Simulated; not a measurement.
Entries from a set of simulations; values are calculated unless marked as measured. Some values are withheld and marked by numbers in brackets.

```xyz
27
Lattice="2.689 0.000 0.000 -1.345 2.329 0.000 0.000 0.000 73.475" Properties=species:S:1:pos:R:3 subject="Rh(111) + 3 layers Zn(0001) / 4.0 Å vacuum / Rh(111) under bias" method="plane-wave DFT, PBE, PAW files; density and current solved under bias between two reservoirs (Landauer), atoms on ideal sites; PAW set soft_1 (and 1 further level or step)" program="unnamed code" settings_of_one_run="cutoff 420 eV, 8×8×1 k-mesh, Fermi-Dirac occupations, smearing width 0.1 eV, lead face Rh(111), overlayer Zn(0001), overlayer layers 3, gap 4 A, plane to plane, PAW set soft 1" cost="1 run, 15 min in all on 4 threads of Arm Neoverse V2, shared host (the runs of this entry)" notes="The program’s warnings: xc potential rough in thin density. On every other k-point the current differs by up to 8.1 % (at -1 V), a sign, though no proof, that the mesh serves." conductance_at_0_v="2.7e14 S/m²" current_density_at_minus_1_v="-2.44e14 A/m²" current_density_at_minus_0p5_v="[1]" current_density_at_0p5_v="1.14e14 A/m²" current_density_at_1_v="2.12e14 A/m²" voltage_drop_at_1_v="0.940 V"
Rh    0.000    0.000    7.000
Rh    0.000    1.553    9.196
Rh    1.345    0.776   11.391
Rh    0.000    0.000   13.587
Rh    0.000    1.553   15.783
Rh    1.345    0.776   17.979
Rh    0.000    0.000   20.174
Rh    0.000    1.553   22.370
Rh    1.345    0.776   24.566
Rh    0.000    0.000   26.761
Rh    0.000    1.553   28.957
Rh    1.345    0.776   31.153
Zn    0.000    1.553   33.465
Zn    1.345    0.776   35.894
Zn    0.000    1.553   38.322
Rh    0.000    1.553   42.322
Rh    1.345    0.776   44.518
Rh    0.000    0.000   46.714
Rh    0.000    1.553   48.910
Rh    1.345    0.776   51.105
Rh    0.000    0.000   53.301
Rh    0.000    1.553   55.497
Rh    1.345    0.776   57.693
Rh    0.000    0.000   59.888
Rh    0.000    1.553   62.084
Rh    1.345    0.776   64.280
Rh    0.000    0.000   66.475
```

Q: Give the missing entries.

[1] current density at -0.5 V (Rh(111) + 3 layers Zn(0001) / 4.0 Å vacuum / Rh(111)): -1.30e14 A/m². At ±1 V the current is 1.2 times larger when the upper lead has the higher Fermi level, and the half mesh gives the same sense (1.3).

[Logs are printed without paths, hosts, clocks, repeated set-up lines and the standing remarks that a program may print on its own settings, such as how far it seeks lower states.]

[Hosts, paths, dates, database ids (printed as entryN), source tags and the programs' standing remarks are cut or masked in the printed files.]
